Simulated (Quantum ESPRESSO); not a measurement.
# SrCl2 (Fm-3m): zone-centre phonons

Which modes does SrCl2 (Fm-3m) have at the zone centre?

Calculated with Quantum ESPRESSO 7.5; DFT LDA, scalar-relativistic, plane waves, PseudoDojo norm-conserving pseudopotentials.

## 1. The structure

It takes space group Fm-3m (No. 225, cubic). Conventional cell: a = 6.977 Å, b = 6.977 Å, c = 6.977 Å, α = 90.00°, β = 90.00°, γ = 90.00°. Nearest to Sr lie 8 Cl at 3.02 Å. Cl has 4 Sr at 3.02 Å nearest. Farther neighbours and most contacts between anions are not listed.

## 2. A first look

Before anything dear is run, a loose run with smearing shows whether this is a metal and how far the cell is from rest.

The input, probe.in:

```
 &control
    calculation='scf',
    prefix='x',
    outdir='./tmp',
    pseudo_dir='./pseudo',
    tprnfor=.true.,
    tstress=.true.,
    verbosity='high',
 /
 &system
    ibrav=2,
    celldm(1)=13.18405225,
    nat=3,
    ntyp=2,
    ecutwfc=75.0,
    occupations='smearing',
    smearing='gaussian',
    degauss=0.01,
 /
 &electrons
    conv_thr=1.0d-07,
    mixing_beta=0.7,
    electron_maxstep=100,
 /
ATOMIC_SPECIES
 Sr     87.6200  Sr.upf
 Cl     35.4500  Cl.upf
ATOMIC_POSITIONS crystal
 Sr     0.000000000   0.000000000   0.000000000
 Cl     0.750000000   0.750000000   0.750000000
 Cl     0.250000000   0.250000000   0.250000000
K_POINTS automatic
 4 4 4 0 0 0
```

Command:

```bash
OMP_NUM_THREADS=1 mpirun -n 4 pw.x -nk 4 -in probe.in > probe.out
```

Output:

```text
[banners, grids, parts of the stress and lines that vanish by symmetry left out]
Program PWSCF v.7.5
     bravais-lattice index     =            2
     lattice parameter (alat)  =      13.1841  a.u.
[...]
kinetic-energy cutoff     =      75.0000  Ry
     charge density cutoff     =     300.0000  Ry
     scf convergence threshold =      1.0E-07
[...]
Exchange-correlation= SLA  PW   NOGX NOGC
                           (   1   4   0   0   0   0   0)
[...]
48 Sym. Ops., with inversion, found
[...]
(     0          1          0      )
                  (     0          0          1      )
[...]
(  0.0000000  1.0000000  0.0000000 )
                  (  0.0000000  0.0000000  1.0000000 )
[...]
(     1          0         -1      )
                  (     0          0         -1      )
[...]
(     0          1         -1      )
                  (     0          1          0      )
[...]
( -1.0000000  0.0000000  0.0000000 )
                  (  0.0000000  1.0000000  0.0000000 )
[...]
number of k points=     8  Gaussian smearing, width (Ry)=  0.0100
[...]
End of self-consistent calculation
[...]
the Fermi energy is     4.6283 ev
!    total energy              =    -134.69797423 Ry
[...]
convergence has been achieved in   7 iterations
[...]
atom    1 type  1   force =     0.00000000    0.00000000    0.00000000
     atom    2 type  2   force =     0.00000000   -0.00000000    0.00000000
     atom    3 type  2   force =     0.00000000    0.00000000   -0.00000000
[...]
Total force =     0.000000     Total SCF correction =     0.000000
[...]
total   stress  (Ry/bohr**3)                   (kbar)     P=      -28.72
[...]
XML data file, charge density, pseudopotentials, collected wavefunctions

   JOB DONE.
```

It took 5.3 s on 4 MPI ranks of Arm Neoverse V2, shared host; 19 s of CPU time.

This step gave:

```
volume per atom   : 28.30 Å³
pressure          : -2.872 GPa
gap on the k-mesh : 4.881 eV
```

A gap of 4.9 eV opens on this mesh, so the crystal is taken as an insulator; the start stands at -2.9 GPa.

## 3. Relaxation

The relaxation runs at a cutoff a fifth above that of the response, since stress converges more slowly with the basis than frequencies do. Forces and stress are brought to rest with tight thresholds.

The input, relax.in:

```
 &control
    calculation='vc-relax',
    prefix='x',
    outdir='./tmp',
    pseudo_dir='./pseudo',
    tprnfor=.true.,
    tstress=.true.,
    forc_conv_thr=2.0d-05,
    etot_conv_thr=1.0d-07,
    nstep=40,
 /
 &system
    ibrav=2,
    celldm(1)=13.18405225,
    nat=3,
    ntyp=2,
    ecutwfc=90,
    occupations='fixed',
    nbnd=14,
 /
 &electrons
    conv_thr=1.0d-11,
    mixing_beta=0.7,
    electron_maxstep=100,
 /
 &ions
 /
 &cell
    press_conv_thr=0.2,
 /
ATOMIC_SPECIES
 Sr     87.6200  Sr.upf
 Cl     35.4500  Cl.upf
ATOMIC_POSITIONS crystal
 Sr     0.000000000   0.000000000   0.000000000
 Cl     0.750000000   0.750000000   0.750000000
 Cl     0.250000000   0.250000000   0.250000000
K_POINTS automatic
 6 6 6 0 0 0
```

Command:

```bash
OMP_NUM_THREADS=1 mpirun -n 4 pw.x -nk 4 -in relax.in > relax.out
```

Output:

```text
[banners, grids, parts of the stress and lines that vanish by symmetry left out]
[banner, memory and clock lines left out]
Program PWSCF v.7.5

[...]
kinetic-energy cutoff     =      90.0000  Ry
     charge density cutoff     =     360.0000  Ry
     scf convergence threshold =      1.0E-11
[...]
energy convergence thresh.=      1.0E-07
     force convergence thresh. =      2.0E-05
     press convergence thresh. =      2.0E-01
     Exchange-correlation= SLA  PW   NOGX NOGC
                           (   1   4   0   0   0   0   0)
[...]
48 Sym. Ops., with inversion, found
[...]
number of k points=    16
[...]
End of self-consistent calculation
[...]
highest occupied, lowest unoccupied level (ev):     2.9005    7.7817
!    total energy              =    -134.69800570 Ry
[...]
convergence has been achieved in  11 iterations
[...]
atom    1 type  1   force =     0.00000000    0.00000000    0.00000000
     atom    2 type  2   force =     0.00000000    0.00000000   -0.00000000
     atom    3 type  2   force =     0.00000000    0.00000000    0.00000000
     Total force =     0.000000     Total SCF correction =     0.000000
[...]
total   stress  (Ry/bohr**3)                   (kbar)     P=      -28.65
[...]
number of bfgs steps    =   0
[...]
CELL_PARAMETERS (alat= 13.18405225)
[...]
ATOMIC_POSITIONS (crystal)
Sr              -0.0000000000        0.0000000000       -0.0000000000
Cl               0.7500000000        0.7500000000        0.7500000000
Cl               0.2500000000        0.2500000000        0.2500000000
[...]
New effective cutoffs (rho, wfc):  363.29   90.87
[...]
End of self-consistent calculation
[...]
highest occupied, lowest unoccupied level (ev):     3.0420    7.9784
!    total energy              =    -134.69949879 Ry
[...]
convergence has been achieved in   7 iterations
[...]
atom    1 type  1   force =     0.00000000    0.00000000    0.00000000
     atom    2 type  2   force =    -0.00000000   -0.00000000   -0.00000000
     atom    3 type  2   force =     0.00000000    0.00000000   -0.00000000
     Total force =     0.000000     Total SCF correction =     0.000000
[...]
total   stress  (Ry/bohr**3)                   (kbar)     P=      -24.02
[...]
number of bfgs steps    =   1
[...]
WARNING: bfgs curvature condition failed, Theta= 0.964
[...]
CELL_PARAMETERS (alat= 13.18405225)
[...]
ATOMIC_POSITIONS (crystal)
Sr              -0.0000000000        0.0000000000       -0.0000000000
[...]
New effective cutoffs (rho, wfc):  368.69   92.22
[...]
End of self-consistent calculation
[...]
highest occupied, lowest unoccupied level (ev):     3.2604    8.2807
!    total energy              =    -134.70119980 Ry
[...]
convergence has been achieved in   7 iterations
[...]
atom    1 type  1   force =    -0.00000000   -0.00000000   -0.00000000
     atom    2 type  2   force =     0.00000000    0.00000000    0.00000000
     atom    3 type  2   force =     0.00000000    0.00000000   -0.00000000
     Total force =     0.000000     Total SCF correction =     0.000000
[...]
total   stress  (Ry/bohr**3)                   (kbar)     P=      -16.37
[...]
number of bfgs steps    =   2
[...]
CELL_PARAMETERS (alat= 13.18405225)
[...]
New effective cutoffs (rho, wfc):  378.95   94.79
[...]
End of self-consistent calculation
[...]
highest occupied, lowest unoccupied level (ev):     3.6830    8.7858
!    total energy              =    -134.70247055 Ry
[...]
convergence has been achieved in   7 iterations
[...]
atom    1 type  1   force =    -0.00000000    0.00000000    0.00000000
     atom    2 type  2   force =     0.00000000    0.00000000    0.00000000
     atom    3 type  2   force =     0.00000000    0.00000000    0.00000000
     Total force =     0.000000     Total SCF correction =     0.000000
[...]
total   stress  (Ry/bohr**3)                   (kbar)     P=        0.24
[...]
number of bfgs steps    =   4
[...]
CELL_PARAMETERS (alat= 13.18405225)
[...]
ATOMIC_POSITIONS (crystal)
[...]
New effective cutoffs (rho, wfc):  378.82   94.76
[...]
End of self-consistent calculation
[...]
highest occupied, lowest unoccupied level (ev):     3.6772    8.7805
!    total energy              =    -134.70247078 Ry
[...]
convergence has been achieved in   5 iterations
[...]
atom    1 type  1   force =     0.00000000    0.00000000   -0.00000000
     atom    2 type  2   force =     0.00000000    0.00000000   -0.00000000
     atom    3 type  2   force =     0.00000000    0.00000000    0.00000000
     Total force =     0.000000     Total SCF correction =     0.000000
[...]
total   stress  (Ry/bohr**3)                   (kbar)     P=       -0.00
[...]
number of bfgs steps    =   5
[...]
small trust_radius: resetting bfgs history
[...]
CELL_PARAMETERS (alat= 13.18405225)
[...]
ATOMIC_POSITIONS (crystal)
[...]
New effective cutoffs (rho, wfc):  378.82   94.76
[...]
End of self-consistent calculation
[...]
highest occupied, lowest unoccupied level (ev):     3.6772    8.7805
!    total energy              =    -134.70247078 Ry
[...]
convergence has been achieved in   2 iterations
[...]
atom    1 type  1   force =    -0.00000000   -0.00000000   -0.00000000
     atom    2 type  2   force =    -0.00000000   -0.00000000   -0.00000000
     atom    3 type  2   force =    -0.00000000   -0.00000000    0.00000000
     Total force =     0.000000     Total SCF correction =     0.000000
[...]
total   stress  (Ry/bohr**3)                   (kbar)     P=       -0.00
[...]
bfgs converged in   7 scf cycles and   6 bfgs steps
[...]
End of BFGS Geometry Optimization
     Final enthalpy           =    -134.7024707815 Ry
     File ./tmp/x.bfgs deleted, as requested
[...]
CELL_PARAMETERS (alat= 13.18405225)
[...]
ATOMIC_POSITIONS (crystal)
[...]
Cl               0.7500000000        0.7500000000        0.7500000000
Cl               0.2500000000        0.2500000000        0.2500000000
[...]
Final scf calculation at the relaxed structure.
[...]
kinetic-energy cutoff     =      90.0000  Ry
     charge density cutoff     =     360.0000  Ry
     scf convergence threshold =      1.0E-13
[...]
press convergence thresh. =      2.0E-01
     Exchange-correlation= SLA  PW   NOGX NOGC
                           (   1   4   0   0   0   0   0)
[...]
48 Sym. Ops., with inversion, found
[...]
number of k points=    16
[...]
c_bands:  2 eigenvalues not converged
[...]
End of self-consistent calculation
[...]
highest occupied, lowest unoccupied level (ev):     3.6772    8.7805
!    total energy              =    -134.70246836 Ry
[...]
convergence has been achieved in  11 iterations
[...]
atom    1 type  1   force =    -0.00000000   -0.00000000    0.00000000
     atom    2 type  2   force =    -0.00000000   -0.00000000    0.00000000
     atom    3 type  2   force =     0.00000000    0.00000000    0.00000000
     Total force =     0.000000     Total SCF correction =     0.000000
[...]
total   stress  (Ry/bohr**3)                   (kbar)     P=       -0.01
[...]
XML data file, charge density, pseudopotentials, collected wavefunctions
```

Wall time 65 s (4 MPI ranks).

Relaxation path:

```tsv
step	energy less that of the first step (eV)	largest force (eV/Å)	pressure (GPa)	volume (Å³)
1	0.0000	0.0000	-2.86	84.90
2	-0.0203	0.0000	-2.40	83.66
3	-0.0435	0.0000	-1.64	81.83
4	-0.0602	0.0000	-0.31	79.14
5	-0.0607	0.0000	0.02	78.53
6	-0.0607	0.0000	0.00	78.57
7	-0.0607	0.0000	0.00	78.57
8	-0.0607	0.0000	0.00	78.57
```

```tsv
conventional cell, symmetrised	before	after	change
a (Å)	6.977	6.799	-2.5 %
b (Å)	6.977	6.799	-2.5 %
c (Å)	6.977	6.799	-2.5 %
volume (Å³/atom)	28.30	26.19	-7.4 %
```

The relaxed structure:

```
CELL_PARAMETERS angstrom
-3.39949 0.00000 3.39949
0.00000 3.39949 3.39949
-3.39949 3.39949 0.00000
ATOMIC_POSITIONS crystal
Sr 0.00000 0.00000 0.00000
Cl 0.75000 0.75000 0.75000
Cl 0.25000 0.25000 0.25000
```

The last row of the table of steps is pw.x's closing run on a basis chosen anew for the final cell, so its energy can jump.

Read from the output:

```yaml
volume_per_atom: 26.19 Å³
pressure: -0.001 GPa
gap_on_the_k_mesh: 5.103 eV
```

The volume changes by -7.4 % from the cell with which this run began.

## 4. Self-consistent run for the response

The response is built on this ground state, so it is converged far tighter than an energy would need. With a gap, occupations are fixed, which also allows the response to an electric field.

The input, scf.in:

```
 &control
    calculation='scf',
    prefix='x',
    outdir='./tmp',
    pseudo_dir='./pseudo',
    tprnfor=.true.,
    tstress=.true.,
 /
 &system
    ibrav=2,
    celldm(1)=12.84822356,
    nat=3,
    ntyp=2,
    ecutwfc=75.0,
    occupations='fixed',
    nbnd=14,
 /
 &electrons
    conv_thr=1.0d-12,
    mixing_beta=0.7,
    electron_maxstep=100,
 /
ATOMIC_SPECIES
 Sr     87.6200  Sr.upf
 Cl     35.4500  Cl.upf
ATOMIC_POSITIONS crystal
 Sr     0.000000000   0.000000000   0.000000000
 Cl     0.750000000   0.750000000   0.750000000
 Cl     0.250000000   0.250000000   0.250000000
K_POINTS automatic
 8 8 8 0 0 0
```

Command:

```bash
OMP_NUM_THREADS=1 mpirun -n 4 pw.x -nk 4 -in scf.in > scf.out
```

Output:

```text
[banners, grids, parts of the stress and lines that vanish by symmetry left out]
[banner, memory and clock lines left out]
Program PWSCF v.7.5

[...]
kinetic-energy cutoff     =      75.0000  Ry
     charge density cutoff     =     300.0000  Ry
     scf convergence threshold =      1.0E-12
[...]
Exchange-correlation= SLA  PW   NOGX NOGC
                           (   1   4   0   0   0   0   0)
[...]
48 Sym. Ops., with inversion, found
[...]
number of k points=    29
[...]
End of self-consistent calculation
[...]
highest occupied, lowest unoccupied level (ev):     3.6773    8.7805
!    total energy              =    -134.70244316 Ry
[...]
convergence has been achieved in  10 iterations
[...]
atom    1 type  1   force =     0.00000000    0.00000000   -0.00000000
     atom    2 type  2   force =    -0.00000000   -0.00000000   -0.00000000
     atom    3 type  2   force =    -0.00000000    0.00000000   -0.00000000
     Total force =     0.000000     Total SCF correction =     0.000000
[...]
total   stress  (Ry/bohr**3)                   (kbar)     P=       -0.01
[...]
XML data file, charge density, pseudopotentials, collected wavefunctions
```

It took 20 s on 4 MPI ranks; 78 s of CPU time.

The cell stands at -0.001 GPa, close enough for phonons.

[end of part 1 of 4]

[Host names and launcher messages were left out of these logs when they were recorded.]

[Logs are printed without paths, hosts, clocks, repeated set-up lines and the standing remarks that a program may print on its own settings, such as how far it seeks lower states.]

[Hosts, paths, dates, database ids (printed as entryN), source tags and the programs' standing remarks are cut or masked in the printed files.]
